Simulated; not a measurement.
Computed results, one entry a study.

**GaSe (GaSe-type monolayer): spin-orbit coupling beyond the local functionals**

The cell holds 4 atoms: 2 Ga and 2 Se. Cell: a = 3.817 Å, b = 3.817 Å, c = 32.634 Å, α = 90.0°, β = 90.0°, γ = 120.0°. Vacuum lies along c.

- method: DFT, HSE06 with spin-orbit coupling, plane waves, PAW (and 1 further level or step)
- program: unnamed code
- settings of one run: cutoff 420 eV, 6×6×1 k-mesh, default PAW
- cost: 2 runs, 2.3 min in all on 1 × NVIDIA H100 80GB HBM3 (shared by 6 runs) with 2 threads of AMD EPYC 7R13 (Zen 3), shared host (the runs of this entry)
- notes: The structure was relaxed with PBE. The lattice is static and excitons are left out.
- HSE06: 2.68 eV
- HSE06+SOC: 2.66 eV

Spin-orbit coupling changes the gap by −0.02 eV and the least direct gap by −0.05 eV. Against experiment, by HSE06+SOC: the gap of 2.66 eV lies −0.84 eV from the measured 3.5 ± 0.05 eV (electronic, 77 K, on bilayer graphene/SiC(0001), 2017); the direct gap of 2.71 eV lies −0.59 eV from the measured 3.3 eV (exciton, quoted 2017). An exciton line or allowed optical edge lies below the quasiparticle gap by the binding energy; a forbidden edge can push the onset above it. The computed sheet is free-standing; a substrate or cover screens it further and lowers both gap and binding, while the exciton line moves little.

[Runs of the session that timed out or met a known fault of the program may be left out.]

[Cells called generated may have been cut or substituted from an entry of the Crystallography Open Database or the Materials Project.]

[Hosts, paths, dates, database ids (printed as entryN), source tags and the programs' standing remarks are cut or masked in the printed files.]
